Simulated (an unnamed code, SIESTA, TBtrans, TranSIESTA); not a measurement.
**Re chain with one bond drawn out by 2.0 Å: electron transport**

Which level of theory is enough for the transmission of Re chain with one bond drawn out by 2.0 Å? The current runs along the third cell vector; the first and last atoms are layers of the leads.

Main program and level: SIESTA 5.4.2, TranSIESTA 5.4.2, TBtrans 5.4.2 and the unnamed code; PBE, numerical atomic orbitals (DZP), PseudoDojo norm-conserving files converted to PSML; other levels are named step by step, in the first sound run; inputs show where later runs differ.

Report form: the programs' logs are mostly left out.

### Step 1. Set-up

The cell holds 12 atoms: 12 Re. Its edges and angles: a = 9.000 Å, b = 9.000 Å, c = 29.000 Å, α = 90.0°, β = 90.0°, γ = 90.0°. Regions: left electrode layer, 4 atoms (4 Re); scattering region, 4 atoms (4 Re); right electrode layer, 4 atoms (4 Re). Vacuum lies along a and b. The structure's axis is c.

As a file:

```xyz
12
Lattice="9.0000 0.0000 0.0000 0.0000 9.0000 0.0000 0.0000 0.0000 29.0000" Properties=species:S:1:pos:R:3
Re    4.5000    4.5000    1.1250
Re    4.5000    4.5000    3.3750
Re    4.5000    4.5000    5.6250
Re    4.5000    4.5000    7.8750
Re    4.5000    4.5000   10.1250
Re    4.5000    4.5000   12.3750
Re    4.5000    4.5000   16.6250
Re    4.5000    4.5000   18.8750
Re    4.5000    4.5000   21.1250
Re    4.5000    4.5000   23.3750
Re    4.5000    4.5000   25.6250
Re    4.5000    4.5000   27.8750
```

### Step 2. Bulk run of the lead

The half-infinite leads enter through self-energies, which come from the Hamiltonian of one bulk principal layer. This run also gives the lead's Fermi level, to which the junction is matched.

ELEC.fdf

```
SystemLabel ELEC
NumberOfAtoms 4
NumberOfSpecies 1
%block ChemicalSpeciesLabel
  1 75 Re
%endblock ChemicalSpeciesLabel
LatticeConstant 1.0 Ang
%block LatticeVectors
  9.000000 0.000000 0.000000
  0.000000 9.000000 0.000000
  0.000000 0.000000 9.000000
%endblock LatticeVectors
AtomicCoordinatesFormat Ang
%block AtomicCoordinatesAndAtomicSpecies
  4.500000 4.500000 1.125000 1
  4.500000 4.500000 3.375000 1
  4.500000 4.500000 5.625000 1
  4.500000 4.500000 7.875000 1
%endblock AtomicCoordinatesAndAtomicSpecies
XC.Functional GGA
XC.Authors PBE
PAO.BasisSize DZP
PAO.EnergyShift 0.01 Ry
PAO.SplitNorm 0.15
Mesh.Cutoff 300 Ry
ElectronicTemperature 300 K
Spin non-polarized
MaxSCFIterations 200
SCF.MustConverge true
SCF.DM.Tolerance 0.0001
SCF.H.Tolerance 0.001 eV
SCF.Mixer.Method Pulay
SCF.Mixer.Weight 0.1
SCF.Mixer.History 10
WriteMullikenPop 1
%block kgrid.MonkhorstPack
  1 0 0 0.0
  0 1 0 0.0
  0 0 34 0.0
%endblock kgrid.MonkhorstPack
Diag.ParallelOverK true
TS.HS.Save true
TS.DE.Save true
```

Started as:

```sh
$ OMP_NUM_THREADS=1 mpirun -n 2 siesta ELEC.fdf > dzp.lead.out
```

Numbers from this step:

```yaml
free_energy: -9417.8971 eV
fermi_energy: -3.782 eV
orbitals: 76
largest_coupling_past_the_next_principal_layer: 0 eV
```

SIESTA lists orbital radii in bohr. The longest on the lead's atoms, 6.39 bohr, is 3.38 Å, so two such orbitals overlap up to 6.77 Å; the nearest atoms of layers two apart are 11.25 Å apart. The projectors of the pseudopotentials let the Hamiltonian reach a little farther than the overlap.

A principal layer may touch only the next one. The stored Hamiltonian has no element past the next layer.

### Step 3. The junction at zero bias, case PBE, DZP

This step: PBE, numerical atomic orbitals (DZP), PseudoDojo norm-conserving files converted to PSML; open system by non-equilibrium Green functions (TranSIESTA 5.4.2).

Now the junction itself. A periodic cycle gives a start, then the density is found from Green functions with open boundaries, summed on a complex contour that starts below the deepest valence shell.

DEV.fdf

```
SystemLabel DEV
NumberOfAtoms 12
NumberOfSpecies 1
%block ChemicalSpeciesLabel
  1 75 Re
%endblock ChemicalSpeciesLabel
LatticeConstant 1.0 Ang
%block LatticeVectors
  9.000000 0.000000 0.000000
  0.000000 9.000000 0.000000
  0.000000 0.000000 29.000000
%endblock LatticeVectors
AtomicCoordinatesFormat Ang
%block AtomicCoordinatesAndAtomicSpecies
  4.500000 4.500000 1.125000 1
  4.500000 4.500000 3.375000 1
  4.500000 4.500000 5.625000 1
  4.500000 4.500000 7.875000 1
  4.500000 4.500000 10.125000 1
  4.500000 4.500000 12.375000 1
  4.500000 4.500000 16.625000 1
  4.500000 4.500000 18.875000 1
  4.500000 4.500000 21.125000 1
  4.500000 4.500000 23.375000 1
  4.500000 4.500000 25.625000 1
  4.500000 4.500000 27.875000 1
%endblock AtomicCoordinatesAndAtomicSpecies
XC.Functional GGA
XC.Authors PBE
PAO.BasisSize DZP
PAO.EnergyShift 0.01 Ry
PAO.SplitNorm 0.15
Mesh.Cutoff 300 Ry
ElectronicTemperature 300 K
Spin non-polarized
MaxSCFIterations 200
SCF.MustConverge true
SCF.DM.Tolerance 0.002
SCF.H.Tolerance 0.03 eV
TS.SCF.DM.Tolerance 0.0001
TS.SCF.H.Tolerance 2.205e-04 Ry
SCF.Mixer.Method Pulay
SCF.Mixer.Weight 0.1
SCF.Mixer.History 10
WriteMullikenPop 1
%block kgrid.MonkhorstPack
  1 0 0 0.0
  0 1 0 0.0
  0 0 6 0.0
%endblock kgrid.MonkhorstPack
%block TS.Elecs
  Left
  Right
%endblock TS.Elecs
%block TS.Elec.Left
  HS ELEC.TSHS
  DM-init bulk
  chemical-potential Left
  semi-inf-direction -A3
  electrode-position 1
  bulk true
  Eta 0.0001 eV
  Out-of-core true
  tbt.Out-of-core false
%endblock TS.Elec.Left
%block TS.Elec.Right
  HS ELEC.TSHS
  DM-init bulk
  chemical-potential Right
  semi-inf-direction +A3
  electrode-position end -1
  bulk true
  Eta 0.0001 eV
  Out-of-core true
  tbt.Out-of-core false
%endblock TS.Elec.Right
%block TS.ChemPots
  Left
  Right
%endblock TS.ChemPots
%block TS.ChemPot.Left
  mu V/2
  contour.eq
    begin
      C-Left
      T-Left
    end
%endblock TS.ChemPot.Left
%block TS.Contour.C-Left
  part circle
  from -110.0 eV + V/2 to -10 kT + V/2
  points 40
  method g-legendre
%endblock TS.Contour.C-Left
%block TS.Contour.T-Left
  part tail
  from prev to inf
  points 10
  method g-fermi
%endblock TS.Contour.T-Left
%block TS.ChemPot.Right
  mu -V/2
  contour.eq
    begin
      C-Right
      T-Right
    end
%endblock TS.ChemPot.Right
%block TS.Contour.C-Right
  part circle
  from -110.0 eV - V/2 to -10 kT - V/2
  points 40
  method g-legendre
%endblock TS.Contour.C-Right
%block TS.Contour.T-Right
  part tail
  from prev to inf
  points 10
  method g-fermi
%endblock TS.Contour.T-Right
TS.Elecs.Neglect.Principal true
TS.Contours.Eq.Pole 2.5 eV
%block TS.Contours.nEq
  neq
%endblock TS.Contours.nEq
%block TS.Contour.nEq.neq
  part line
  from -|V|/2 - 5 kT to |V|/2 + 5 kT
  delta 0.02 eV
  method mid-rule
%endblock TS.Contour.nEq.neq
SaveElectrostaticPotential true
DM.UseSaveDM true
SolutionMethod transiesta
TS.Voltage 0 eV
TS.SCF.dQ.Converge false
TS.Contours.nEq.Eta 0.005 eV
```

Started as:

```sh
$ OMP_NUM_THREADS=1 mpirun -n 2 siesta DEV.fdf > dzp.scf0.out
```

Numbers from this step:

| Item | Value |
| --- | --- |
| orbitals | 228 |
| excess charge of the open region | -0.00933 e |

The open region is not held to a fixed charge; it ends 0.0093 electron under neutrality, which is small. The largest force on an atom between the electrode layers and over 3 Å from them is 3.7 eV/Å, so this geometry lies far from its minimum at this level.

### Step 4. Transmission at zero bias, case PBE, DZP

This step: PBE, numerical atomic orbitals (DZP), PseudoDojo norm-conserving files converted to PSML; open system by non-equilibrium Green functions (TBtrans 5.4.2).

T(E) comes from the Green function of the saved Hamiltonian with both leads attached, energy by energy.

TBT.fdf

```
TS.Voltage 0 eV
%block TBT.k
  1 0 0 0.0
  0 1 0 0.0
  0 0 1 0.0
%endblock TBT.k
%block TBT.Contour.line
  from -2.0125 eV to 2.0125 eV
  delta 0.025 eV
  method mid-rule
%endblock TBT.Contour.line
TBT.T.Bulk true
TBT.DOS.Gf true
TBT.T.Eig 3
TBT.Elecs.Eta 0.0001 eV
TBT.DOS.A true
TBT.Current.Orb true
%include DEV.fdf
```

Started as:

```sh
$ OMP_NUM_THREADS=1 mpirun -n 2 tbtrans TBT.fdf > dzp.tbt0.out
```

Numbers from this step:

| Item | Value |
| --- | --- |
| transmission at the Fermi level | 0.4824 |
| open channels of the lead | 5.998 |
| conductance | 0.4824 G₀ |
| thermopower | -1.500 μV/K |

One spin. Table of transmission by energy, zero at the Fermi level:

energy (eV), transmission and a bar from the least value:
```
   -2.000      0.184 
   -1.900      0.201 #
   -1.800      0.219 ##
   -1.700      0.238 ###
   -1.600      0.257 ####
   -1.500      0.276 ######
   -1.400      0.295 #######
   -1.300      0.313 ########
   -1.200      0.331 #########
   -1.100      0.348 ##########
   -1.000      0.365 ###########
   -0.900      0.380 ############
   -0.800      0.394 #############
   -0.700      0.407 #############
   -0.600      0.420 ##############
   -0.500      0.431 ###############
   -0.400      0.442 ################
   -0.300      0.453 ################
   -0.200      0.463 #################
   -0.100      0.473 #################
    0.000      0.482 ##################
    0.100      0.492 ###################
    0.200      0.502 ###################
    0.300      0.513 ####################
    0.400      0.523 ####################
    0.500      0.534 #####################
    0.600      0.546 ######################
    0.700      0.558 #######################
    0.800      0.570 #######################
    0.900      0.582 ########################
    1.000      0.594 #########################
    1.100      0.607 #########################
    1.200      0.619 ##########################
    1.300      0.630 ###########################
    1.400      0.641 ############################
    1.500      0.650 ############################
    1.600      0.658 #############################
    1.700      0.661 #############################
    1.800      0.657 ############################
    1.900      0.629 ###########################
    2.000      0.682 ##############################
```

Mulliken DOS an atom, one spin over height of the atomic layer and energy from the Fermi level.

Ten even steps from '0' (0.22 states/eV) to '9' (2.70 states/eV), each cell a mean:
```
0000
0000
1001
1111
1111
2112
5335
6446
5665
3773
0770
0770
0660
1551
3553
6556
9559
1221
0220
0220
1111
1111
```
Columns: height of the atomic layer (Å) from 10.1 to 18.9 (not evenly spaced); rows upwards: energy from the Fermi level (eV) from -2 to 2.

One spin. The open channels of the lead by energy, zero at the Fermi level:

energy (eV), open channels of the lead and a bar from the least value:
```
   -2.000       4.00 ##########
   -1.900       4.00 ##########
   -1.800       4.00 ##########
   -1.700       4.00 ##########
   -1.600       4.00 ##########
   -1.500       4.00 ##########
   -1.400       4.00 ##########
   -1.300       4.00 ##########
   -1.200       4.00 ##########
   -1.100       5.99 ##############################
   -1.000       6.00 ##############################
   -0.900       6.00 ##############################
   -0.800       6.00 ##############################
   -0.700       6.00 ##############################
   -0.600       6.00 ##############################
   -0.500       6.00 ##############################
   -0.400       6.00 ##############################
   -0.300       6.00 ##############################
   -0.200       6.00 ##############################
   -0.100       6.00 ##############################
    0.000       6.00 ##############################
    0.100       6.00 ##############################
    0.200       6.00 ##############################
    0.300       6.00 ##############################
    0.400       6.00 ##############################
    0.500       6.00 ##############################
    0.600       6.00 ##############################
    0.700       6.00 ##############################
    0.800       6.00 ##############################
    0.900       6.00 ##############################
    1.000       5.99 ##############################
    1.100       4.00 ##########
    1.200       4.00 ##########
    1.300       4.00 ##########
    1.400       4.00 ##########
    1.500       4.00 ##########
    1.600       4.00 ##########
    1.700       4.00 ##########
    1.800       4.00 ##########
    1.900       3.00 
    2.000       3.00
```

One spin; device region. The density of states, device by energy, zero at the Fermi level; read off at these points:

energy (eV), density of states, device (states/eV) and a bar from the least value:
```
    -2.00       2.80 ######
    -1.90       2.69 ######
    -1.80       2.58 #####
    -1.70       2.47 #####
    -1.60       2.36 ####
    -1.50       2.26 ####
    -1.40       2.17 ####
    -1.30       2.09 ###
    -1.20       2.01 ###
    -1.10       7.27 #######################
    -1.05       9.15 ##############################
    -1.00       8.62 ############################
    -0.90       7.40 #######################
    -0.80       6.45 ####################
    -0.70       5.74 #################
    -0.60       5.19 ###############
    -0.50       4.77 ##############
    -0.40       4.47 ############
    -0.30       4.29 ############
    -0.20       4.25 ############
    -0.10       4.36 ############
     0.00       4.63 #############
     0.10       5.05 ###############
     0.20       5.57 #################
     0.30       6.09 ###################
     0.40       6.49 ####################
     0.50       6.66 #####################
     0.52       6.66 #####################
     0.60       6.56 ####################
     0.70       6.19 ###################
     0.80       5.57 #################
     0.90       4.70 #############
     1.00       3.28 ########
     1.10       2.08 ###
     1.20       2.08 ###
     1.30       2.06 ###
     1.40       2.02 ###
     1.50       1.97 ###
     1.60       1.90 ###
     1.70       1.80 ##
     1.80       1.64 ##
     1.90       1.22 
     2.00       1.17
```

The eigenchannel transmission by energy, zero at the Fermi level:

```tsv
energy (eV)	channel 1	channel 2 = channel 3
-2.000	0.183	4.5e-4
-1.800	0.218	6.0e-4
-1.600	0.255	7.9e-4
-1.400	0.293	0.00103
-1.200	0.329	0.00132
-1.000	0.361	0.00166
-0.800	0.390	0.00206
-0.600	0.415	0.00251
-0.400	0.436	0.00302
-0.200	0.455	0.00356
0.000	0.474	0.00415
0.200	0.492	0.00477
0.400	0.512	0.00542
0.600	0.533	0.00611
0.800	0.556	0.00683
1.000	0.579	0.00762
1.200	0.601	0.00850
1.400	0.622	0.00948
1.600	0.636	0.0106
1.800	0.633	0.0119
2.000	0.655	0.0133
```

The conductance is 0.482 G0. At the Fermi level one eigenchannel carries it, with T = 0.47. By hand: With G0 = 2e²/h = 77.48 µS, G = 0.482 × 77.48 µS = 37.4 µS, a resistance of 26.8 kΩ. Mott's formula S = −(π²k²T/3e) d ln T/dE has the factor 7.33 µV/K × eV at 300 K; T(−0.05 eV) = 0.4775 and T(+0.05 eV) = 0.4874 give a slope of 0.204 per eV and S ≈ -1.50 µV/K, against -1.50 from the full integral. The shot noise follows from the channels: F = ΣT(1 − T)/ΣT = 0.258 / 0.482 = 0.53.

### Step 5. The same cell by plane waves

This step: PBE, plane waves with PAW; transmission by layers (unnamed code).

Plane waves have no basis tied to the atoms, so this run checks the orbital bases from outside. It uses PAW potentials and a periodic cell whose end atoms stand for the leads. Level: PBE, plane waves with PAW; transmission by layers.

input.yaml

```yaml
crystal:
  lattice:
    - [9.0, 0.0, 0.0]
    - [0.0, 9.0, 0.0]
    - [0.0, 0.0, 29.0]
  atoms:
    - { symbol: Re, position: [0.5, 0.5, 0.0387931034] }
    - { symbol: Re, position: [0.5, 0.5, 0.1163793103] }
    - { symbol: Re, position: [0.5, 0.5, 0.1939655172] }
    - { symbol: Re, position: [0.5, 0.5, 0.2715517241] }
    - { symbol: Re, position: [0.5, 0.5, 0.349137931] }
    - { symbol: Re, position: [0.5, 0.5, 0.4267241379] }
    - { symbol: Re, position: [0.5, 0.5, 0.5732758621] }
    - { symbol: Re, position: [0.5, 0.5, 0.650862069] }
    - { symbol: Re, position: [0.5, 0.5, 0.7284482759] }
    - { symbol: Re, position: [0.5, 0.5, 0.8060344828] }
    - { symbol: Re, position: [0.5, 0.5, 0.8836206897] }
    - { symbol: Re, position: [0.5, 0.5, 0.9612068966] }
kpoints:
  mp_grid: { grid: [1, 1, 3] }
hamiltonian:
  xc: pbe
scf:
  occupations: { method: fermi_dirac, width: 0.05 }
output:
  transmission:
    leads: [[0, 1]]
    e_range: [-2.0, 2.0]
    de: 0.05
    kmesh: [1, 1]
    reduced_basis: true
  write_potential: true
  write_density: true
  volumetric_format: npy
```

Started as:

```sh
$ dft run input.yaml --threads 2 --pin off --max-ram 4096MiB --backend cpu --events-out ev --progress --plain --runs-dir out
```

Elapsed: 2.1 min, on 2 threads; peak memory 2.6 GiB.

This step gave:

| Item | Value |
| --- | --- |
| free energy | -130350.6046 eV |
| transmission at the Fermi level | 0.5398 |

One spin. Table of transmission by energy, zero at the Fermi level:

```tsv
energy (eV)	transmission
-2.00	0.167
-1.90	0.193
-1.80	0.219
-1.70	0.245
-1.55	0.283
-1.45	0.307
-1.35	0.332
-1.25	0.358
-1.15	0.384
-1.05	0.409
-0.90	0.444
-0.80	0.464
-0.70	0.480
-0.60	0.493
-0.50	0.503
-0.40	0.511
-0.25	0.521
-0.15	0.527
-0.05	0.535
0.00	0.540
0.05	0.544
0.15	0.552
0.25	0.558
0.40	0.571
0.50	0.582
0.60	0.596
0.70	0.611
0.80	0.627
0.90	0.643
1.05	0.665
1.15	0.680
1.25	0.692
1.35	0.703
1.45	0.713
1.55	0.721
1.70	0.727
1.80	0.722
1.90	0.673
2.00	0.738
```

One spin. Table of open channels of the lead by energy, zero at the Fermi level:

```tsv
energy (eV)	open channels of the lead
-2.00	4
-1.85	4
-1.70	4
-1.60	4
-1.45	4
-1.30	4
-1.15	6
-1.05	6
-0.90	6
-0.75	6
-0.60	6
-0.50	6
-0.35	6
-0.20	6
-0.05	6
0.00	6
0.05	6
0.20	6
0.35	6
0.50	6
0.60	6
0.75	6
0.90	6
1.05	6
1.15	4
1.30	4
1.45	4
1.60	4
1.70	4
1.85	4
2.00	3
```

The transmission at the Fermi level is 0.540.

At the Fermi level the transmission is 0.540.

### Step 6. The junction at zero bias, case basis TZP, energy shift 0.002 Ry

This step: PBE, numerical atomic orbitals (TZP), PseudoDojo norm-conserving files converted to PSML; open system by non-equilibrium Green functions (TranSIESTA 5.4.2).

Changed here: basis TZP, energy shift 0.002 Ry. A smaller basis is cheaper as a rule and a larger one more complete; the conductance shows what that is worth. The electrode was run again at this level first.

DEV.fdf: that of step 3 with these lines changed.

```diff
@@ -29,4 +29,4 @@
 XC.Authors PBE
-PAO.BasisSize DZP
-PAO.EnergyShift 0.01 Ry
+PAO.BasisSize TZP
+PAO.EnergyShift 0.002 Ry
 PAO.SplitNorm 0.15
```

Started as:

```sh
$ OMP_NUM_THREADS=1 mpirun -n 2 siesta DEV.fdf > long.scf0.out
```

The open region is not held to a fixed charge; it ends 0.0019 electron under neutrality, which is small. The largest force on an atom between the electrode layers and over 3 Å from them is 3.1 eV/Å, so this geometry lies far from its minimum at this level.

### Step 7. T(E) at 0 V, case basis TZP, energy shift 0.002 Ry

This step: PBE, numerical atomic orbitals (TZP), PseudoDojo norm-conserving files converted to PSML; open system by non-equilibrium Green functions (TBtrans 5.4.2).

TBT.fdf is that of step 4.

Started as:

```sh
$ OMP_NUM_THREADS=1 mpirun -n 2 tbtrans TBT.fdf > long.tbt0.out
```

One spin. The transmission by energy, zero at the Fermi level:

```tsv
energy (eV)	transmission
-2.000	0.136
-1.900	0.153
-1.800	0.171
-1.700	0.190
-1.600	0.211
-1.500	0.232
-1.400	0.254
-1.300	0.276
-1.200	0.298
-1.100	0.320
-1.000	0.342
-0.900	0.362
-0.800	0.382
-0.700	0.400
-0.600	0.418
-0.500	0.435
-0.400	0.451
-0.300	0.467
-0.200	0.482
-0.100	0.497
0.000	0.512
0.100	0.527
0.200	0.541
0.300	0.555
0.400	0.569
0.500	0.584
0.600	0.598
0.700	0.613
0.800	0.629
0.900	0.645
1.000	0.662
1.100	0.679
1.200	0.695
1.300	0.711
1.400	0.727
1.500	0.740
1.600	0.751
1.700	0.757
1.800	0.751
1.900	0.736
2.000	0.789
```

The conductance is 0.512 G0, 6.2 % over that of the case PBE, DZP. The largest eigenchannels at the Fermi level pass 0.48, 0.012 and 0.012.

### Step 8. The junction at zero bias, case basis SZP

This step: PBE, numerical atomic orbitals (SZP), PseudoDojo norm-conserving files converted to PSML; open system by non-equilibrium Green functions (TranSIESTA 5.4.2).

Changed here: basis SZP. A smaller basis is cheaper as a rule and a larger one more complete; the conductance shows what that is worth. The electrode was run again at this level first.

DEV.fdf: that of step 6 with these lines changed.

```diff
@@ -29,4 +29,4 @@
 XC.Authors PBE
-PAO.BasisSize TZP
-PAO.EnergyShift 0.002 Ry
+PAO.BasisSize SZP
+PAO.EnergyShift 0.01 Ry
 PAO.SplitNorm 0.15
```

Started as:

```sh
$ OMP_NUM_THREADS=1 mpirun -n 2 siesta DEV.fdf > szp.scf0.out
```

The open region is not held to a fixed charge; it ends 0.042 electron under neutrality, which can shift levels. The largest force on an atom between the electrode layers and over 3 Å from them is 4.1 eV/Å, so this geometry lies far from its minimum at this level.

[end of part 1 of 2]

[Logs are printed without paths, hosts, clocks, repeated set-up lines and the standing remarks that a program may print on its own settings, such as how far it seeks lower states.]

[Hosts, paths, dates, database ids (printed as entryN), source tags and the programs' standing remarks are cut or masked in the printed files.]
